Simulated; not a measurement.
Computed results, one entry a study.

**Bi3Ir, from a guessed structure to a relaxed one**

It takes space group Fm-3m (No. 225, cubic). The conventional cell has a = 7.371 Å, b = 7.371 Å, c = 7.371 Å, α = 90.00°, β = 90.00°, γ = 90.00°. Bi has 8 Bi at 3.19 Å nearest. Nearest to Bi lie 4 Bi at 3.19 Å and 4 Ir at 3.19 Å. Nearest to Ir lie 8 Bi at 3.19 Å. Farther neighbours are not listed.

```yaml
method: DFT, r2SCAN, plane-wave PAW, files of the set soft_1, scalar-relativistic, no spin, cell and ions relaxed at zero pressure; PAW set soft_1
program: unnamed code
settings: cutoff 500 eV, 6×6×6 k-mesh, Fermi-Dirac occupations, smearing width 0.05 eV, PAW set soft 1
cost: 1 run, 11 s in all on 4 threads of Arm Neoverse V2, shared host (the runs of this entry)
notes: Spin-orbit coupling is left out, which can matter for elements this heavy. The runs have no spin, and magnetism wasn’t tested.
space_group_relaxed: Fm-3m
conventional_cell: a = 7.371, b = 7.371, c = 7.371 Å; α = 90.0°, β = 90.0°, γ = 90.0°
volume_per_atom: 25.03 Å³ (guess 27.63)
```

Bi3Ir relaxes to Fm-3m with a = 7.371, b = 7.371 and c = 7.371 Å. The guessed volume was 10 % too large.

[Logs are printed without paths, hosts, clocks, repeated set-up lines and the standing remarks that a program may print on its own settings, such as how far it seeks lower states.]

[Hosts, paths, dates, database ids (printed as entryN), source tags and the programs' standing remarks are cut or masked in the printed files.]
